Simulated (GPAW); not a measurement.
Entries from a set of simulations; values are calculated unless marked as measured.

## STM contrast on 1T-MnSeTe monolayer

The cell holds 3 atoms: 1 Te, 1 Mn and 1 Se. Cell: a = 3.626 Å, b = 3.626 Å, c = 18.988 Å, α = 90.0°, β = 90.0°, γ = 120.0°. Vacuum lies along c.

```
method                              : GPAW, PAW setups; slab in vacuum (and 1 further level or step)
program                             : GPAW 26.7.0
settings of one run                 : mode pw, cutoff 400 eV, PBE, k mesh (9, 9), fermi-dirac smearing, smearing width 0.05 eV, nbands 160, dipole on, probe 5.8 Å, height 3.5 Å, vac 8 Å, STM (-2, -1, 1.5) V, collinear spin, starting moments 0 4 0 μB
cost                                : 3 runs, 17 min in all on 1 thread of Arm Neoverse V1, shared host (the runs of this entry)
notes                               : The images are of Tersoff-Hamann type: an s-wave tip, no tip-sample forces, heights closer than in a microscope. The relaxation of atoms and cell ran in a fully periodic cell without the dipole layer, so the atoms of this polar layer felt a small spurious field. One magnetic start was tried; another order may lie lower. The layer’s cell and atoms come from the relaxation; spin-orbit coupling and temperature are left out.
work function, upper and lower face : 5.077 and 4.481 eV
dipole along the normal             : -0.0376 e Å
corrugation at -2 V                 : 0.315 Å
corrugation at -1 V                 : 0.209 Å
corrugation at 1.5 V                : 0.254 Å
```

The corrugation at constant current is largest at -2 V, where the tip height varies by 0.31 Å over the cell. Negative sample bias images filled states, positive bias empty ones. The two faces differ by 0.60 eV, the step that the slab's dipole makes (e p/(ε0 A) gives 0.60 eV), so the dipole layer is needed.

[Logs are printed without paths, hosts, clocks, repeated set-up lines and the standing remarks that a program may print on its own settings, such as how far it seeks lower states.]

[Hosts, paths, dates, database ids (printed as entryN), source tags and the programs' standing remarks are cut or masked in the printed files.]
